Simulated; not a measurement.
# A low-energy model for MnBr2 (1T sheet): bands, U and J, part 2 of 3

How strongly is the local Coulomb interaction screened in MnBr2 (1T sheet)?

Non-magnetic LDA, then constrained RPA, plane waves, PAW.

So far. Step 3 (Constrained RPA: Mn t2g, bands v3 to v1, 6×6×1 mesh …): On the Mn t2g shell, screening brings the on-site interaction from 17.0 eV down to U = 2.71 eV.

### 4. Constrained RPA: Mn d, bands v3 to c2, 6×6×1 mesh, medium accuracy

Level of this step: constrained RPA on LDA, plane waves, PAW.

input.yaml reads:

```yaml
crystal:
  lattice:
    - [2.45827499, 0.0, -2.45827499]
    - [-2.45827499, 2.45827499, 0.0]
    - [17.33064614, 17.33064614, 17.33064614]
  atoms:
    - { symbol: Mn, position: [0.0, 0.0, 0.3182933598] }
    - { symbol: Br, position: [0.3333333333, 0.6666666667, 0.3625918707] }
    - { symbol: Br, position: [0.6666666667, 0.3333333333, 0.2739948488] }
  periodic: [true, true, false]
kpoints:
  mp_grid: { grid: [9, 9, 1] }
hamiltonian:
  xc: lda
scf:
  occupations: { method: gaussian, width: 0.08 }
  n_extra_bands: 19
  max_iter: 150
  lower_state_search: "off"
output:
  crpa:
    kmesh: [6, 6, 1]
    target_bands: [v3, c2]
    projections: [{ species: Mn, l: d, shell: 3 }]
  local_orbitals:
    kmesh: [12, 12, 1]
    orbitals: [{ species: Mn, l: d, shell: 3 }]
    window: { bands: [v3, c2] }
    seedname: lo
```

Run with:

```console
$ dft run input.yaml --threads 8 --pin off --max-ram 14745MiB --backend cpu --events-out ev --progress --plain --runs-dir out
```

Numbers of over 12 decimals in the logs are rounded to 6 here.

Output:

```text
[...]
Crystal: 3 atoms, lattice volume = 314.193 Å³
Basis set: ecut = 420 eV, 6131 PW (Γ)
Bands: 34, of which v1, the nominal top of the filled ones, is band 15 counted from 1 (14 counted from 0)
Symmetry: 12 space group operations
[...]
k-points: 12 of 81
[...]
SCF iter   1: F=—  HF=-9229.295018 eV  |F-HF|=—  |Δ(HF+E_count)|=         —  Δρ=1.10e-2  dr2=9.51e-2  ethr=1.77e-3  ⟨swp⟩=11.7  Hψ=3366  notcnv=0  defer=102
[...]
SCF iter   9: F=-9229.268442 eV  HF=-9229.268442 eV  |F-HF|=1.13e-8  |Δ(HF+E_count)|=   6.97e-7  Δρ=7.23e-6  dr2=6.35e-8  ethr=3.45e-10  ⟨swp⟩=18.9  Hψ=3871  notcnv=0
SCF 1 converged in 9 iterations: F = -9229.268442 eV  dr2 = 6.35e-8
[...]
cRPA screening: q 1/36
cRPA screening: q 2/36
cRPA screening: q 8/36 (q-point 3)
cRPA screening: q 14/36 (q-point 4)
cRPA screening: q 17/36 (q-point 8)
cRPA screening: q 23/36 (q-point 9)
cRPA screening: q 35/36 (q-point 15)
SCF converged after 9 iterations
Free energy (F): -9229.268442 eV
[...]
Internal energy: -9229.223246 eV  (E = F + TS)
E sigma→0 (E₀):  -9229.245844 eV
Entropy (-TS):   -0.045195 eV (-15.065 meV/atom)
Fermi energy:    -4.379713 eV
[...]
--- Band table (eV; the first three rows and the last of 12) ---
  k-point 0: bands = [... 11 lower, -6.9166, -5.1906, -5.1906, -4.7411, -2.8608, -2.8608, -1.1418, -0.4415, ... 15 higher]
  k-point 1: bands = [... 11 lower, -7.2299, -5.1297, -4.9280, -4.5862, -3.3040, -2.9753, -0.7603, -0.2501, ... 15 higher]
  k-point 2: bands = [... 11 lower, -7.5766, -5.2231, -4.5740, -4.3767, -3.6399, -3.1230, -0.0731, 0.2453, ... 15 higher]
  k-point 11: bands = [... 11 lower, -8.7747, -4.9063, -4.3695, -4.3695, -3.3802, -3.3802, 1.3061, 2.3136, ... 15 higher]
  the weakly bound empty levels are not read free of the cell's end (no_gap_told)
[...]
χ-basis size per q: N_G = 1113..1152
[...]
Site 0, 3D, 5 of 5 d orbitals (Wannier functions 1, 2, 3, 4, 5; wannier90's mr 1, 2, 3, 4, 5):
      screened: U = 4.4080 eV, U' = 3.5359 eV, J = 0.4273 eV
      screened d-shell averages: U_bar = F0 = 3.7103 eV, J_bar = 0.6017 eV
      screened, to within: U = 9.5e-3 eV, U' = 9.5e-3 eV, J = 7.8e-4 eV
      screened d-shell averages, to within: U_bar = 8.3e-3 eV, J_bar = 1.1e-3 eV
      bare: V = 16.9665 eV, V' = 15.7826 eV, J = 0.5448 eV
      bare d-shell averages: V_bar = F0 = 16.0194 eV, J_bar = 0.7815 eV
[...]
```

Run time: 1.9 min. Hardware: 8 threads of Arm Neoverse V2, shared host; peak memory 2.7 GiB; 14 min of CPU time.

Numbers from this step:

```
U                                                 : 4.408 eV
U prime (inter-orbital)                           : 3.536 eV
J                                                 : 0.4273 eV
bare V                                            : 16.97 eV
bare J                                            : 0.5448 eV
stated bound on U                                 : 0.009463 eV
U over bare V                                     : 0.2598
electrons in the window                           : 5.000
head of the constrained inverse dielectric matrix : 0.6865
least eigenvalue of the projection's overlap      : 0.5975
target functions                                  : 5
bands in the sums                                 : 34
r.m.s. miss of the model bands                    : 6.78e-4 eV
width of the target bands                         : 2.615 eV
weight of the projected orbitals in the window    : 0.8113
```

On the Mn d shell, screening brings the on-site interaction from 17.0 eV down to U = 4.41 eV.

Kanamori averages over each shell's functions. Crpa shells, by row:

| site | element | shell | orbitals | U (eV) | U' (eV) | J (eV) | bare V (eV) | bare V' (eV) | bare J (eV) | bound on U (eV) |
| --- | --- | --- | --- | --- | --- | --- | --- | --- | --- | --- |
| 1 | Mn | 3D | 5 | 4.408 | 3.536 | 0.4273 | 16.97 | 15.78 | 0.5448 | 0.009463 |

Density-density elements U_iijj, eV. U matrix, by row:

```
   orbital  Mn1 dz2  Mn1 dxz  Mn1 dyz  Mn1 dx2-y2  Mn1 dxy
   Mn1 dz2     4.03    3.636    3.636       3.138    3.322
   Mn1 dxz    3.636     4.66    3.678       3.427    3.678
   Mn1 dyz    3.636    3.678     4.66       3.427    3.678
Mn1 dx2-y2    3.138    3.427    3.427        4.03    3.741
   Mn1 dxy    3.322    3.678    3.678       3.741     4.66
```

Exchange elements U_ijji, eV. J matrix, by row:

```csv
orbital,Mn1 dz2,Mn1 dxz,Mn1 dyz,Mn1 dx2-y2,Mn1 dxy
Mn1 dz2,-,0.336,0.336,0.446,0.496
Mn1 dxz,0.336,-,0.497,0.443,0.497
Mn1 dyz,0.336,0.497,-,0.443,0.497
Mn1 dx2-y2,0.446,0.443,0.443,-,0.282
Mn1 dxy,0.496,0.497,0.497,0.282,-
```

Projected local orbitals of the target window. Electronic bands along the path, in eV, zero at the Fermi level; # counts the bands kept:

```
  point     #1     #2     #3    #4    #5
      Γ  -0.81  -0.81  -0.36  1.52  1.52
halfway  -0.88  -0.14   0.03  0.77  1.25
      M  -1.09  -0.10  -0.02  1.40  1.52
halfway  -0.69  -0.06  -0.04  0.99  1.38
      K  -0.53   0.01   0.01  1.00  1.00
halfway  -0.57  -0.25   0.06  0.80  1.04
      Γ  -0.81  -0.81  -0.36  1.52  1.52
```

The same for Kohn-Sham, solved directly:

```csv
point,#1,#2,#3,#4,#5
Γ,-0.81,-0.81,-0.36,1.52,1.52
M,-1.09,-0.10,-0.02,1.40,1.52
K,-0.53,0.01,0.01,1.00,1.00
Γ,-0.81,-0.81,-0.36,1.52,1.52
```

The first set of electronic bands as a text plot (rows in eV):

```
    1.5 |*****            *********                          ****
    1.4 | **  **      *********    **        *****         *****
    1.3 |       ******         *     *            **
    1.1 |   **        **        **    **   **            **
    1.0 |                         **    ***         **     **
    0.9 |     **    **              *****  **         *****
    0.8 |         **                         **     **
    0.7 |       **                             *****
    0.6 |
    0.5 |
    0.4 |
    0.3 |
    0.2 |
    0.1 |         ********              ***         *****
   -0.1 |       **  ********************   *********     **
   -0.2 |     **  **                              **       **
   -0.3 | ****  **                                  **       ***
   -0.4 |*    **                                      ***       *
   -0.5 |                             **************     **
   -0.6 |   **                      **              *********
   -0.7 | ****                     *                       *****
   -0.8 |***  ****                *                             *
   -0.9 |         ****          **
   -1.0 |             **********
         Γ                   M           K                      Γ
```

Onsite levels, by row:

```
   orbital  level less Fermi level (eV)
   Mn1 dz2                        1.034
   Mn1 dxz                      -0.2513
   Mn1 dyz                      -0.2513
Mn1 dx2-y2                        1.034
   Mn1 dxy                      -0.2513
```

Largest distinct elements between sites. Hoppings, by row:

```csv
from,to,cell,distance (Å),t (eV)
Mn1 dz2,Mn1 dxy,0 -1 0,3.477,0.2043
Mn1 dyz,Mn1 dyz,1 1 0,3.477,-0.182
Mn1 dyz,Mn1 dx2-y2,1 1 0,3.477,0.1769
Mn1 dx2-y2,Mn1 dx2-y2,0 -2 0,6.953,0.1128
Mn1 dz2,Mn1 dyz,-1 -1 0,3.477,-0.1021
Mn1 dz2,Mn1 dz2,-2 0 0,6.953,0.0735
Mn1 dz2,Mn1 dx2-y2,2 2 0,6.953,0.0681
Mn1 dxz,Mn1 dxz,-1 -1 0,3.477,0.0576
Mn1 dxy,Mn1 dz2,-2 -1 0,6.022,0.049
Mn1 dxz,Mn1 dxy,1 1 0,3.477,0.0459
Mn1 dz2,Mn1 dz2,0 -2 0,6.953,-0.0444
Mn1 dxy,Mn1 dxy,0 -2 0,6.953,-0.0424
```

### 5. Constrained RPA: Mn t2g + anion p, bands v9 to v1, 6×6×1 mesh, medium accuracy

input.yaml, the sections that differ from step 4:

```yaml
output:
  crpa:
    kmesh: [6, 6, 1]
    target_bands: [v9, v1]
    projections:
      - { species: Mn, l: d, shell: 3, orbitals: [dxz, dyz, dxy] }
      - { species: Br, l: p, shell: 4 }
  local_orbitals:
    kmesh: [12, 12, 1]
    orbitals:
      - { species: Mn, l: d, shell: 3, orbitals: [dxz, dyz, dxy] }
      - { species: Br, l: p, shell: 4 }
    window: { bands: [v9, v1] }
    seedname: lo
# crystal, kpoints, hamiltonian, scf: as in step 4
```

Output:

```text
[...]
Crystal: 3 atoms, lattice volume = 314.193 Å³
Basis set: ecut = 420 eV, 6131 PW (Γ)
Bands: 34, of which v1, the nominal top of the filled ones, is band 15 counted from 1 (14 counted from 0)
Symmetry: 12 space group operations
[...]
k-points: 12 of 81
[...]
SCF iter   1: F=—  HF=-9229.295018 eV  |F-HF|=—  |Δ(HF+E_count)|=         —  Δρ=1.10e-2  dr2=9.51e-2  ethr=1.77e-3  ⟨swp⟩=11.7  Hψ=3366  notcnv=0  defer=102
[...]
SCF iter   9: F=-9229.268442 eV  HF=-9229.268442 eV  |F-HF|=1.13e-8  |Δ(HF+E_count)|=   6.97e-7  Δρ=7.23e-6  dr2=6.35e-8  ethr=3.45e-10  ⟨swp⟩=18.9  Hψ=3871  notcnv=0
SCF 1 converged in 9 iterations: F = -9229.268442 eV  dr2 = 6.35e-8
[...]
cRPA screening: q 1/36
cRPA screening: q 2/36
cRPA screening: q 6/36 (q-point 3)
cRPA screening: q 10/36 (q-point 4)
cRPA screening: q 12/36 (q-point 8)
cRPA screening: q 14/36 (q-point 9)
cRPA screening: q 18/36 (q-point 10)
cRPA screening: q 22/36 (q-point 11)
cRPA screening: q 26/36 (q-point 12)
cRPA screening: q 28/36 (q-point 15)
cRPA screening: q 30/36 (q-point 16)
cRPA screening: q 34/36 (q-point 17)
cRPA screening: q 36/36 (q-point 22)
SCF converged after 9 iterations
Free energy (F): -9229.268442 eV
[...]
Internal energy: -9229.223246 eV  (E = F + TS)
E sigma→0 (E₀):  -9229.245844 eV
Entropy (-TS):   -0.045195 eV (-15.065 meV/atom)
Fermi energy:    -4.379713 eV
[...]
--- Band table (eV; the first three rows and the last of 12) ---
  k-point 0: bands = [... 11 lower, -6.9166, -5.1906, -5.1906, -4.7411, -2.8608, -2.8608, -1.1418, -0.4415, ... 15 higher]
  k-point 1: bands = [... 11 lower, -7.2299, -5.1297, -4.9280, -4.5862, -3.3040, -2.9753, -0.7603, -0.2501, ... 15 higher]
  k-point 2: bands = [... 11 lower, -7.5766, -5.2231, -4.5740, -4.3767, -3.6399, -3.1230, -0.0731, 0.2453, ... 15 higher]
  k-point 11: bands = [... 11 lower, -8.7747, -4.9063, -4.3695, -4.3695, -3.3802, -3.3802, 1.3061, 2.3136, ... 15 higher]
  the weakly bound empty levels are not read free of the cell's end (no_gap_told)
[...]
χ-basis size per q: N_G = 1113..1152
[...]
Each shell's averages of U are screened by what lies outside the whole window alone: parameters of one model of all the shells.
    Site 0, 3D, 3 of 5 d orbitals (Wannier functions 1, 2, 3; wannier90's mr 2, 3, 5):
      screened: U = 2.9570 eV, U' = 2.0266 eV, J = 0.4402 eV
      screened, to within: U = 4.1e-3 eV, U' = 4.1e-3 eV, J = 7.8e-4 eV
      bare: V = 18.6481 eV, V' = 17.3010 eV, J = 0.6627 eV
    Site 1, 4P, 3 of 3 p orbitals (Wannier functions 4, 5, 6; wannier90's mr 1, 2, 3):
      screened: U = 3.8664 eV, U' = 2.9507 eV, J = 0.3761 eV
      screened, to within: U = 7.4e-3 eV, U' = 7.4e-3 eV, J = 6.2e-4 eV
      bare: V = 11.9233 eV, V' = 10.3153 eV, J = 0.5991 eV
    Site 2, 4P, 3 of 3 p orbitals (Wannier functions 7, 8, 9; wannier90's mr 1, 2, 3):
      screened: U = 3.8664 eV, U' = 2.9507 eV, J = 0.3761 eV
      screened, to within: U = 7.4e-3 eV, U' = 7.4e-3 eV, J = 6.2e-4 eV
      bare: V = 11.9233 eV, V' = 10.3153 eV, J = 0.5991 eV
[...]
```

The job ended after 4.2 min (8 threads; peak memory 2.9 GiB; 32 min of CPU time).

Numbers from this step:

```
U                                                 : 2.957 eV
U prime (inter-orbital)                           : 2.027 eV
J                                                 : 0.4402 eV
bare V                                            : 18.65 eV
bare J                                            : 0.6627 eV
stated bound on U                                 : 0.004075 eV
U over bare V                                     : 0.1586
electrons in the window                           : 17.00
head of the constrained inverse dielectric matrix : 0.5467
least eigenvalue of the projection's overlap      : 0.5254
target functions                                  : 9
bands in the sums                                 : 30
r.m.s. miss of the model bands                    : 1.80e-4 eV
width of the target bands                         : 7.545 eV
weight of the projected orbitals in the window    : 0.9630
```

On the Mn t2g shell, screening brings the on-site interaction from 18.6 eV down to U = 2.96 eV.

Kanamori averages over each shell's functions. Crpa shells, by row:

```
site  element  shell  orbitals  U (eV)  U' (eV)  J (eV)  bare V (eV)  bare V' (eV)  bare J (eV)  bound on U (eV)
   1       Mn     3D         3   2.957    2.027  0.4402        18.65          17.3       0.6627         0.004075
   2       Br     4P         3   3.866    2.951  0.3761        11.92         10.32       0.5991         0.007333
   3       Br     4P         3   3.866    2.951  0.3761        11.92         10.32       0.5991         0.007333
```

Density-density elements U_iijj, eV. U matrix, by row:

| orbital | Mn1 dxz | Mn1 dyz | Mn1 dxy | Br2 pz | Br2 px | Br2 py | Br3 pz | Br3 px | Br3 py |
| --- | --- | --- | --- | --- | --- | --- | --- | --- | --- |
| Mn1 dxz | 2.957 | 2.027 | 2.027 | 1.224 | 1.224 | 1.359 | 1.572 | 1.348 | 1.313 |
| Mn1 dyz | 2.027 | 2.957 | 2.027 | 1.348 | 1.313 | 1.572 | 1.572 | 1.313 | 1.348 |
| Mn1 dxy | 2.027 | 2.027 | 2.957 | 1.313 | 1.348 | 1.572 | 1.359 | 1.224 | 1.224 |
| Br2 pz | 1.224 | 1.348 | 1.313 | 3.866 | 2.951 | 2.951 | 1.233 | 1.171 | 1.268 |
| Br2 px | 1.224 | 1.313 | 1.348 | 2.951 | 3.866 | 2.951 | 1.171 | 1.116 | 1.171 |
| Br2 py | 1.359 | 1.572 | 1.572 | 2.951 | 2.951 | 3.866 | 1.268 | 1.171 | 1.233 |
| Br3 pz | 1.572 | 1.572 | 1.359 | 1.233 | 1.171 | 1.268 | 3.866 | 2.951 | 2.951 |
| Br3 px | 1.348 | 1.313 | 1.224 | 1.171 | 1.116 | 1.171 | 2.951 | 3.866 | 2.951 |
| Br3 py | 1.313 | 1.348 | 1.224 | 1.268 | 1.171 | 1.233 | 2.951 | 2.951 | 3.866 |

Exchange elements U_ijji, eV. J matrix, by row:

```csv
orbital,Mn1 dxz,Mn1 dyz,Mn1 dxy,Br2 pz,Br2 px,Br2 py,Br3 pz,Br3 px,Br3 py
Mn1 dxz,-,0.44,0.44,0.003,0.003,0.06,0.102,0.026,0.005
Mn1 dyz,0.44,-,0.44,0.026,0.005,0.102,0.102,0.005,0.026
Mn1 dxy,0.44,0.44,-,0.005,0.026,0.102,0.06,0.003,0.003
Br2 pz,0.003,0.026,0.005,-,0.376,0.376,0.008,0.003,0.017
Br2 px,0.003,0.005,0.026,0.376,-,0.376,0.003,0.001,0.003
Br2 py,0.06,0.102,0.102,0.376,0.376,-,0.017,0.003,0.008
Br3 pz,0.102,0.102,0.06,0.008,0.003,0.017,-,0.376,0.376
Br3 px,0.026,0.005,0.003,0.003,0.001,0.003,0.376,-,0.376
Br3 py,0.005,0.026,0.003,0.017,0.003,0.008,0.376,0.376,-
```

Projected local orbitals of the target window. The electronic bands at the labelled points (eV, zero at the Fermi level; # counts the bands kept):

```
  point     #6     #7     #8     #9
      Γ  -2.54  -0.81  -0.81  -0.36
halfway  -3.27  -0.88  -0.14   0.03
      M  -4.15  -1.09  -0.10  -0.02
halfway  -4.36  -0.69  -0.06  -0.04
      K  -4.39  -0.53   0.01   0.01
halfway  -3.33  -0.57  -0.25   0.06
      Γ  -2.54  -0.81  -0.81  -0.36
```

The same for Kohn-Sham, solved directly:

```
point     #6     #7     #8     #9
    Γ  -2.54  -0.81  -0.81  -0.36
    M  -4.15  -1.09  -0.10  -0.02
    K  -4.39  -0.53   0.01   0.01
    Γ  -2.54  -0.81  -0.81  -0.36
```

The first set of electronic bands as a text plot (rows in eV):

```
   -0.1 |   *************************************************
   -0.4 |***  **                     **********************  ****
   -0.7 |***********              ***                 ***********
   -1.0 |           **************
   -1.4 |
   -1.7 |
   -2.0 |
   -2.3 |
   -2.6 |***                                                 ****
   -2.9 |   ****                                           *****
   -3.2 |   ********                                *********
   -3.6 |***      ******                          **  ***  ******
   -3.9 |     **    ******                     ***  **
   -4.2 |               **********         ****          **
   -4.5 |   ********************  ***********  *****
   -4.8 |***            ****   *******       ********************
   -5.1 |   **    ******          **  *******     ****     **
   -5.4 |     **                    *          ***       **
   -5.8 |       **                   *       **       ***
   -6.1 |         ****                **   **       **
   -6.4 |     **************  *****************************
   -6.7 |*****              **        ************         ******
   -7.0 |             **            **
   -7.3 |               ************
         Γ                   M           K                      Γ
```

(Continued in part 3 of 3.)

[Paths, hosts, dates, memory and timing lines, banners, echoed tables and standing remarks are left out of the program output.]

[Logs are printed without paths, hosts, clocks, repeated set-up lines and the standing remarks that a program may print on its own settings, such as how far it seeks lower states.]

[Runs of the session that timed out or met a known fault of the program may be left out.]

[Hosts, paths, dates, database ids (printed as entryN), source tags and the programs' standing remarks are cut or masked in the printed files.]
